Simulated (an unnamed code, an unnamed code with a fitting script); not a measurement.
# GaN (F-43m): converging an RPA energy, part 3 of 4

How far must mesh and response cutoff go for RPA on GaN (F-43m)?

unnamed code; EXX+RPA on LDA, plane waves, norm-conserving pseudopotentials.

So far. Step 17 (Long-wave term, 4×4×4 mesh, cutoffs to 160 eV, 110 …): Extrapolated from these cutoffs, the correlation energy is -17.26 eV per atom (fit error 0.21); such a limit moves with the range of cutoffs. Step 18 (Response cutoff, 4×4×4 mesh, cutoffs to 340 eV, 325 …): Extrapolated from these cutoffs, the correlation energy is -19.15 eV per atom (fit error 0.03); such a limit moves with the range of cutoffs.

In doubt: RPA on norm-conserving files with a d shell is listed as unsure, so the values of those runs are not to be relied on.

**19. Response cutoff, 4×4×4 mesh, cutoffs to 340 eV, 342 empty bands, volume +5 %**

File input.yaml:

```yaml
crystal:
  lattice:
    - [0.0, 2.2904498101, 2.2904498101]
    - [2.2904498101, 0.0, 2.2904498101]
    - [2.2904498101, 2.2904498101, 0.0]
  atoms:
    - { symbol: Ga, position: [0.0, 0.0, 0.0] }
    - { symbol: "N", position: [0.25, 0.25, 0.25] }
kpoints:
  mp_grid: { grid: [4, 4, 4] }
hamiltonian:
  xc: lda
  pseudopotentials: { kind: nc, xc_functional: pbe }
scf:
  occupations: { method: fixed }
  convergence: { dr2_threshold: 1.0e-09 }
output:
  rpa_energy:
    ecut_chi_ladder: [204, 238, 272, 306, 340]
    long_wavelength: optical_limit
    n_empty_bands: 342
basis:
  ecutwfc: 1240.0
  xc_grid: 3
```

On the command line:

```console
> dft run input.yaml --threads 8 --pin off --max-ram 18432MiB --backend cpu --events-out ev --progress --plain --runs-dir out
```

Log:

```text
[...]
Crystal: 2 atoms, lattice volume = 24.032 Å³
Basis set: ecut = 1240 eV, 2421 PW (Γ), exchange–correlation on 120×120×120 points (27 copies of the dense FFT grid, shifted against one another)
Bands: 13, of which v1, the nominal top of the filled ones, is band 9 counted from 1 (8 counted from 0)
Symmetry: 24 space group operations
[...]
k-points: 8 of 64 (time reversal used)
[...]
( 0.0000,  0.2500, -0.2500)    0.96987     0.142820           0.140756   0.082385
    ( 0.0000,  0.2500,  0.5000)    1.13727     0.183664           0.180809   0.110534
    ( 0.0000,  0.0000,  0.5000)    1.18784     0.192055           0.188935   0.117440
    ( 0.0000,  0.5000,  0.5000)    1.37161     0.243318           0.239123   0.154832
  core–valence xc dropped  : E_EXX =     -1959.109655 eV   E_EXX+RPA =     -1997.476164 eV
  core–valence xc semilocal: E_EXX =     -2304.833232 eV   E_EXX+RPA =     -2343.199741 eV
[key lines of the parts left out:]
SCF converged after 8 iterations
Free energy (F): -2366.055836 eV
Fermi energy:    9.583406 eV
```

The job ended after 43 s (8 threads of Arm Neoverse V1, shared host; peak memory 3 GiB; 5 min of CPU time).

Numbers from this step:

```yaml
exact_exchange_energy: -248.0404 eV
rpa_correlation_energy: -38.37 eV
```

Extrapolated from these cutoffs, the correlation energy is -19.18 eV per atom (fit error 0.04); such a limit moves with the range of cutoffs.

**20. Bands, 4×4×4 mesh, cutoffs to 160 eV, 254 empty bands**

input.yaml, the sections that differ from step 19:

```yaml
crystal:
  lattice:
    - [0.0, 2.25350061, 2.25350061]
    - [2.25350061, 0.0, 2.25350061]
    - [2.25350061, 2.25350061, 0.0]
  atoms:
    - { symbol: Ga, position: [0.0, 0.0, 0.0] }
    - { symbol: "N", position: [0.25, 0.25, 0.25] }
output:
  rpa_energy:
    ecut_chi_ladder: [96, 112, 128, 144, 160]
    long_wavelength: optical_limit
    n_empty_bands: 254
# kpoints, hamiltonian, scf, basis: as in step 19
```

Log:

```text
[...]
Crystal: 2 atoms, lattice volume = 22.888 Å³
Basis set: ecut = 1240 eV, 2229 PW (Γ), exchange–correlation on 120×120×120 points (27 copies of the dense FFT grid, shifted against one another)
Bands: 13, of which v1, the nominal top of the filled ones, is band 9 counted from 1 (8 counted from 0)
Symmetry: 24 space group operations
[...]
k-points: 8 of 64 (time reversal used)
[...]
( 0.0000,  0.2500, -0.2500)    0.98577     0.144099           0.140793   0.083809
    ( 0.0000,  0.2500,  0.5000)    1.15592     0.185467           0.180898   0.112474
    ( 0.0000,  0.0000,  0.5000)    1.20732     0.194171           0.189178   0.119500
    ( 0.0000,  0.5000,  0.5000)    1.39409     0.245940           0.239239   0.157556
  core–valence xc dropped  : E_EXX =     -1959.227194 eV   E_EXX+RPA =     -1993.840108 eV
  core–valence xc semilocal: E_EXX =     -2304.981339 eV   E_EXX+RPA =     -2339.594252 eV
[key lines of the parts left out:]
SCF converged after 8 iterations
Free energy (F): -2366.127068 eV
Fermi energy:    10.355736 eV
```

It took 13 s on 8 threads; peak memory 1.9 GiB; 90 s of CPU time.

This step gave:

| Quantity | Value |
| --- | --- |
| exact exchange energy | -249.0539 eV |
| RPA correlation energy | -34.61 eV |

Extrapolated from these cutoffs, the correlation energy is -17.31 eV per atom (fit error 0.20); such a limit moves with the range of cutoffs.

**21. Bands, 4×4×4 mesh, cutoffs to 160 eV, 266 empty bands, volume +5 %**

input.yaml, the sections that differ from step 20:

```yaml
crystal:
  lattice:
    - [0.0, 2.2904498101, 2.2904498101]
    - [2.2904498101, 0.0, 2.2904498101]
    - [2.2904498101, 2.2904498101, 0.0]
  atoms:
    - { symbol: Ga, position: [0.0, 0.0, 0.0] }
    - { symbol: "N", position: [0.25, 0.25, 0.25] }
output:
  rpa_energy:
    ecut_chi_ladder: [96, 112, 128, 144, 160]
    long_wavelength: optical_limit
    n_empty_bands: 266
# kpoints, hamiltonian, scf, basis: as in step 20
```

Log:

```text
[...]
Crystal: 2 atoms, lattice volume = 24.032 Å³
Basis set: ecut = 1240 eV, 2421 PW (Γ), exchange–correlation on 120×120×120 points (27 copies of the dense FFT grid, shifted against one another)
Bands: 13, of which v1, the nominal top of the filled ones, is band 9 counted from 1 (8 counted from 0)
Symmetry: 24 space group operations
[...]
k-points: 8 of 64 (time reversal used)
[...]
( 0.0000,  0.2500, -0.2500)    0.96987     0.142820           0.139628   0.082640
    ( 0.0000,  0.2500,  0.5000)    1.13727     0.183664           0.179254   0.110880
    ( 0.0000,  0.0000,  0.5000)    1.18784     0.192055           0.187236   0.117805
    ( 0.0000,  0.5000,  0.5000)    1.37161     0.243318           0.236852   0.155294
  core–valence xc dropped  : E_EXX =     -1959.109655 eV   E_EXX+RPA =     -1993.814554 eV
  core–valence xc semilocal: E_EXX =     -2304.833232 eV   E_EXX+RPA =     -2339.538131 eV
[key lines of the parts left out:]
SCF converged after 8 iterations
Free energy (F): -2366.055836 eV
Fermi energy:    9.583406 eV
```

Wall time 14 s (8 threads); peak memory 2.1 GiB; 99 s of CPU time.

Numbers from this step:

```yaml
exact_exchange_energy: -248.0404 eV
rpa_correlation_energy: -34.70 eV
```

Extrapolated from these cutoffs, the correlation energy is -17.35 eV per atom (fit error 0.22); such a limit moves with the range of cutoffs.

**22. Wavefunction cutoff, 4×4×4 mesh, cutoffs to 160 eV, 105 empty bands**

input.yaml, the sections that differ from step 21:

```yaml
crystal:
  lattice:
    - [0.0, 2.25350061, 2.25350061]
    - [2.25350061, 0.0, 2.25350061]
    - [2.25350061, 2.25350061, 0.0]
  atoms:
    - { symbol: Ga, position: [0.0, 0.0, 0.0] }
    - { symbol: "N", position: [0.25, 0.25, 0.25] }
output:
  rpa_energy:
    ecut_chi_ladder: [96, 112, 128, 144, 160]
    long_wavelength: optical_limit
    n_empty_bands: 105
basis:
  ecutwfc: 868
  xc_grid: 3
# kpoints, hamiltonian, scf: as in step 21
```

Log:

```text
Warning: basis.ecutwfc = 868 eV is below the records' recommended 1240 eV, and the density's cutoff is lower with it unless basis.ecutrho_ratio is high enough to keep the records' density cutoff: compare with a run at a higher cutoff
[...]
Crystal: 2 atoms, lattice volume = 22.888 Å³
Basis set: ecut = 868 eV, 1363 PW (Γ), exchange–correlation on 96×96×96 points (27 copies of the dense FFT grid, shifted against one another)
[...]
( 0.0000,  0.2500, -0.2500)    0.98577     0.144214           0.133852   0.083885
    ( 0.0000,  0.2500,  0.5000)    1.15592     0.185594           0.171322   0.112572
    ( 0.0000,  0.0000,  0.5000)    1.20732     0.194288           0.178711   0.119601
    ( 0.0000,  0.5000,  0.5000)    1.39409     0.246074           0.225256   0.157686
  core–valence xc dropped  : E_EXX =     -1959.072163 eV   E_EXX+RPA =     -1993.555765 eV
  core–valence xc semilocal: E_EXX =     -2304.558086 eV   E_EXX+RPA =     -2339.041688 eV
[key lines of the parts left out:]
SCF converged after 8 iterations
Free energy (F): -2365.749930 eV
Fermi energy:    10.356711 eV
```

Wall time 5.2 s (8 threads); peak memory 0.62 GiB; 34 s of CPU time.

This step gave:

* exact exchange energy: -249.0586 eV
* RPA correlation energy: -34.48 eV

Extrapolated from these cutoffs, the correlation energy is -17.24 eV per atom (fit error 0.20); such a limit moves with the range of cutoffs.

**23. Wavefunction cutoff, 4×4×4 mesh, cutoffs to 160 eV, 110 empty bands, volume +5 %**

input.yaml, the sections that differ from step 22:

```yaml
crystal:
  lattice:
    - [0.0, 2.2904498101, 2.2904498101]
    - [2.2904498101, 0.0, 2.2904498101]
    - [2.2904498101, 2.2904498101, 0.0]
  atoms:
    - { symbol: Ga, position: [0.0, 0.0, 0.0] }
    - { symbol: "N", position: [0.25, 0.25, 0.25] }
output:
  rpa_energy:
    ecut_chi_ladder: [96, 112, 128, 144, 160]
    long_wavelength: optical_limit
    n_empty_bands: 110
# kpoints, hamiltonian, scf, basis: as in step 22
```

Log:

```text
[...]
Crystal: 2 atoms, lattice volume = 24.032 Å³
Basis set: ecut = 868 eV, 1411 PW (Γ), exchange–correlation on 96×96×96 points (27 copies of the dense FFT grid, shifted against one another)
Bands: 13, of which v1, the nominal top of the filled ones, is band 9 counted from 1 (8 counted from 0)
Symmetry: 24 space group operations
[...]
k-points: 8 of 64 (time reversal used)
[...]
( 0.0000,  0.2500, -0.2500)    0.96987     0.142935           0.132990   0.082715
    ( 0.0000,  0.2500,  0.5000)    1.13727     0.183790           0.170093   0.110976
    ( 0.0000,  0.0000,  0.5000)    1.18784     0.192172           0.177219   0.117904
    ( 0.0000,  0.5000,  0.5000)    1.37161     0.243451           0.223467   0.155422
  core–valence xc dropped  : E_EXX =     -1958.953236 eV   E_EXX+RPA =     -1993.527599 eV
  core–valence xc semilocal: E_EXX =     -2304.405364 eV   E_EXX+RPA =     -2338.979727 eV
[key lines of the parts left out:]
SCF converged after 8 iterations
Free energy (F): -2365.674811 eV
Fermi energy:    9.585869 eV
```

Run time: 5.8 s. Hardware: 8 threads; peak memory 0.65 GiB.

Numbers from this step:

* exact exchange energy: -248.0435 eV
* RPA correlation energy: -34.57 eV

Extrapolated from these cutoffs, the correlation energy is -17.29 eV per atom (fit error 0.21); such a limit moves with the range of cutoffs.

**24. Pair-density box, 4×4×4 mesh, cutoffs to 160 eV, 105 empty bands**

input.yaml, the sections that differ from step 23:

```yaml
crystal:
  lattice:
    - [0.0, 2.25350061, 2.25350061]
    - [2.25350061, 0.0, 2.25350061]
    - [2.25350061, 2.25350061, 0.0]
  atoms:
    - { symbol: Ga, position: [0.0, 0.0, 0.0] }
    - { symbol: "N", position: [0.25, 0.25, 0.25] }
output:
  rpa_energy:
    ecut_chi_ladder: [96, 112, 128, 144, 160]
    long_wavelength: optical_limit
    n_empty_bands: 105
    ecutfock_ratio: 2
basis:
  ecutwfc: 1240.0
  xc_grid: 3
# kpoints, hamiltonian, scf: as in step 23
```

Log:

```text
[...]
Crystal: 2 atoms, lattice volume = 22.888 Å³
Basis set: ecut = 1240 eV, 2229 PW (Γ), exchange–correlation on 120×120×120 points (27 copies of the dense FFT grid, shifted against one another)
Bands: 13, of which v1, the nominal top of the filled ones, is band 9 counted from 1 (8 counted from 0)
Symmetry: 24 space group operations
[...]
k-points: 8 of 64 (time reversal used)
[...]
( 0.0000,  0.2500, -0.2500)    0.98577     0.144099           0.133836   0.083817
    ( 0.0000,  0.2500,  0.5000)    1.15592     0.185467           0.171328   0.112485
    ( 0.0000,  0.0000,  0.5000)    1.20732     0.194171           0.178736   0.119512
    ( 0.0000,  0.5000,  0.5000)    1.39409     0.245940           0.225309   0.157572
  core–valence xc dropped  : E_EXX =     -1959.227194 eV   E_EXX+RPA =     -1993.771988 eV
  core–valence xc semilocal: E_EXX =     -2304.981339 eV   E_EXX+RPA =     -2339.526133 eV
[key lines of the parts left out:]
SCF converged after 8 iterations
Free energy (F): -2366.127068 eV
Fermi energy:    10.355736 eV
```

The job ended after 5.9 s (8 threads; peak memory 0.77 GiB).

Numbers from this step:

* exact exchange energy: -249.0539 eV
* RPA correlation energy: -34.54 eV

Extrapolated from these cutoffs, the correlation energy is -17.27 eV per atom (fit error 0.20); such a limit moves with the range of cutoffs.

**25. Pair-density box, 4×4×4 mesh, cutoffs to 160 eV, 110 empty bands, volume +5 %**

input.yaml, the sections that differ from step 24:

```yaml
crystal:
  lattice:
    - [0.0, 2.2904498101, 2.2904498101]
    - [2.2904498101, 0.0, 2.2904498101]
    - [2.2904498101, 2.2904498101, 0.0]
  atoms:
    - { symbol: Ga, position: [0.0, 0.0, 0.0] }
    - { symbol: "N", position: [0.25, 0.25, 0.25] }
output:
  rpa_energy:
    ecut_chi_ladder: [96, 112, 128, 144, 160]
    long_wavelength: optical_limit
    n_empty_bands: 110
    ecutfock_ratio: 2
# kpoints, hamiltonian, scf, basis: as in step 24
```

Log:

```text
[...]
Crystal: 2 atoms, lattice volume = 24.032 Å³
Basis set: ecut = 1240 eV, 2421 PW (Γ), exchange–correlation on 120×120×120 points (27 copies of the dense FFT grid, shifted against one another)
Bands: 13, of which v1, the nominal top of the filled ones, is band 9 counted from 1 (8 counted from 0)
Symmetry: 24 space group operations
[...]
k-points: 8 of 64 (time reversal used)
[...]
( 0.0000,  0.2500, -0.2500)    0.96987     0.142820           0.132975   0.082648
    ( 0.0000,  0.2500,  0.5000)    1.13727     0.183664           0.170099   0.110891
    ( 0.0000,  0.0000,  0.5000)    1.18784     0.192055           0.177245   0.117817
    ( 0.0000,  0.5000,  0.5000)    1.37161     0.243318           0.223522   0.155310
  core–valence xc dropped  : E_EXX =     -1959.109655 eV   E_EXX+RPA =     -1993.746042 eV
  core–valence xc semilocal: E_EXX =     -2304.833232 eV   E_EXX+RPA =     -2339.469620 eV
[key lines of the parts left out:]
SCF converged after 8 iterations
Free energy (F): -2366.055836 eV
Fermi energy:    9.583406 eV
```

Run time: 6.2 s. Hardware: 8 threads; peak memory 0.82 GiB.

This step gave:

* exact exchange energy: -248.0404 eV
* RPA correlation energy: -34.64 eV

Extrapolated from these cutoffs, the correlation energy is -17.32 eV per atom (fit error 0.21); such a limit moves with the range of cutoffs.

**26. k mesh, 6×6×6 mesh, cutoffs to 160 eV, 105 empty bands**

input.yaml, the sections that differ from step 25:

```yaml
crystal:
  lattice:
    - [0.0, 2.25350061, 2.25350061]
    - [2.25350061, 0.0, 2.25350061]
    - [2.25350061, 2.25350061, 0.0]
  atoms:
    - { symbol: Ga, position: [0.0, 0.0, 0.0] }
    - { symbol: "N", position: [0.25, 0.25, 0.25] }
kpoints:
  mp_grid: { grid: [6, 6, 6] }
output:
  rpa_energy:
    ecut_chi_ladder: [96, 112, 128, 144, 160]
    long_wavelength: optical_limit
    n_empty_bands: 105
# hamiltonian, scf, basis: as in step 25
```

Log:

```text
[...]
Crystal: 2 atoms, lattice volume = 22.888 Å³
Basis set: ecut = 1240 eV, 2229 PW (Γ), exchange–correlation on 120×120×120 points (27 copies of the dense FFT grid, shifted against one another)
Bands: 13, of which v1, the nominal top of the filled ones, is band 9 counted from 1 (8 counted from 0)
Symmetry: 24 space group operations
[...]
k-points: 16 of 216 (time reversal used)
[...]
( 0.0000,  0.1667, -0.1667)    0.65718     0.073189           0.068658   0.038959
    ( 0.0000,  0.1667,  0.3333)    0.77061     0.096520           0.090284   0.052972
    ( 0.0000,  0.0000,  0.3333)    0.80488     0.102116           0.095311   0.057013
    ( 0.0000,  0.3333,  0.3333)    0.92940     0.132490           0.123405   0.075824
  core–valence xc dropped  : E_EXX =     -1959.258486 eV   E_EXX+RPA =     -1993.785390 eV
  core–valence xc semilocal: E_EXX =     -2305.003587 eV   E_EXX+RPA =     -2339.530491 eV
[key lines of the parts left out:]
SCF converged after 8 iterations
Free energy (F): -2366.192922 eV
Fermi energy:    10.310466 eV
```

Run time: 35 s. Hardware: 8 threads; peak memory 0.82 GiB; 3.9 min of CPU time.

Numbers from this step:

| Quantity | Value |
| --- | --- |
| exact exchange energy | -248.9426 eV |
| RPA correlation energy | -34.53 eV |

Extrapolated from these cutoffs, the correlation energy is -17.26 eV per atom (fit error 0.22); such a limit moves with the range of cutoffs.

**27. k mesh, 6×6×6 mesh, cutoffs to 160 eV, 110 empty bands, volume +5 %**

input.yaml, the sections that differ from step 26:

```yaml
crystal:
  lattice:
    - [0.0, 2.2904498101, 2.2904498101]
    - [2.2904498101, 0.0, 2.2904498101]
    - [2.2904498101, 2.2904498101, 0.0]
  atoms:
    - { symbol: Ga, position: [0.0, 0.0, 0.0] }
    - { symbol: "N", position: [0.25, 0.25, 0.25] }
output:
  rpa_energy:
    ecut_chi_ladder: [96, 112, 128, 144, 160]
    long_wavelength: optical_limit
    n_empty_bands: 110
# kpoints, hamiltonian, scf, basis: as in step 26
```

Log:

```text
[...]
Crystal: 2 atoms, lattice volume = 24.032 Å³
Basis set: ecut = 1240 eV, 2421 PW (Γ), exchange–correlation on 120×120×120 points (27 copies of the dense FFT grid, shifted against one another)
Bands: 13, of which v1, the nominal top of the filled ones, is band 9 counted from 1 (8 counted from 0)
Symmetry: 24 space group operations
[...]
k-points: 16 of 216 (time reversal used)
[...]
( 0.0000,  0.1667, -0.1667)    0.64658     0.072718           0.068352   0.038398
    ( 0.0000,  0.1667,  0.3333)    0.75818     0.095816           0.089807   0.052191
    ( 0.0000,  0.0000,  0.3333)    0.79190     0.101269           0.094711   0.056203
    ( 0.0000,  0.3333,  0.3333)    0.91440     0.131398           0.122644   0.074747
  core–valence xc dropped  : E_EXX =     -1959.139926 eV   E_EXX+RPA =     -1993.735638 eV
  core–valence xc semilocal: E_EXX =     -2304.854399 eV   E_EXX+RPA =     -2339.450111 eV
[key lines of the parts left out:]
SCF converged after 8 iterations
Free energy (F): -2366.122250 eV
Fermi energy:    9.537077 eV
```

Wall time 36 s (8 threads); peak memory 0.88 GiB.

Numbers from this step:

```yaml
exact_exchange_energy: -247.9268 eV
rpa_correlation_energy: -34.60 eV
```

Extrapolated from these cutoffs, the correlation energy is -17.30 eV per atom (fit error 0.22); such a limit moves with the range of cutoffs.

**28. Wavefunction cutoff, 4×4×4 mesh, cutoffs to 160 eV, 105 empty bands**

input.yaml, the sections that differ from step 27:

```yaml
crystal:
  lattice:
    - [0.0, 2.25350061, 2.25350061]
    - [2.25350061, 0.0, 2.25350061]
    - [2.25350061, 2.25350061, 0.0]
  atoms:
    - { symbol: Ga, position: [0.0, 0.0, 0.0] }
    - { symbol: "N", position: [0.25, 0.25, 0.25] }
kpoints:
  mp_grid: { grid: [4, 4, 4] }
output:
  rpa_energy:
    ecut_chi_ladder: [96, 112, 128, 144, 160]
    long_wavelength: optical_limit
    n_empty_bands: 105
basis:
  ecutwfc: 1612
  xc_grid: 3
# hamiltonian, scf: as in step 27
```

Log:

```text
[...]
Crystal: 2 atoms, lattice volume = 22.888 Å³
Basis set: ecut = 1612 eV, 3383 PW (Γ), exchange–correlation on 135×135×135 points (27 copies of the dense FFT grid, shifted against one another)
Bands: 13, of which v1, the nominal top of the filled ones, is band 9 counted from 1 (8 counted from 0)
Symmetry: 24 space group operations
[...]
k-points: 8 of 64 (time reversal used)
[...]
( 0.0000,  0.2500, -0.2500)    0.98577     0.144099           0.133904   0.083798
    ( 0.0000,  0.2500,  0.5000)    1.15592     0.185467           0.171422   0.112459
    ( 0.0000,  0.0000,  0.5000)    1.20732     0.194171           0.178838   0.119485
    ( 0.0000,  0.5000,  0.5000)    1.39409     0.245940           0.225444   0.157536
  core–valence xc dropped  : E_EXX =     -1959.228831 eV   E_EXX+RPA =     -1993.807883 eV
  core–valence xc semilocal: E_EXX =     -2304.983689 eV   E_EXX+RPA =     -2339.562741 eV
[key lines of the parts left out:]
SCF converged after 8 iterations
Free energy (F): -2366.129387 eV
Fermi energy:    10.355539 eV
```

Elapsed: 8.5 s, on 8 threads; peak memory 0.94 GiB.

This step gave:

| Quantity | Value |
| --- | --- |
| exact exchange energy | -249.0513 eV |
| RPA correlation energy | -34.58 eV |

Extrapolated from these cutoffs, the correlation energy is -17.29 eV per atom (fit error 0.20); such a limit moves with the range of cutoffs.

[end of part 3 of 4]

[Paths, hosts, dates, memory and timing lines, banners, echoed tables and standing remarks are left out of the program output.]

[Logs are printed without paths, hosts, clocks, repeated set-up lines and the standing remarks that a program may print on its own settings, such as how far it seeks lower states.]

[Runs of the session that timed out or met a known fault of the program may be left out.]

[Hosts, paths, dates, database ids (printed as entryN), source tags and the programs' standing remarks are cut or masked in the printed files.]
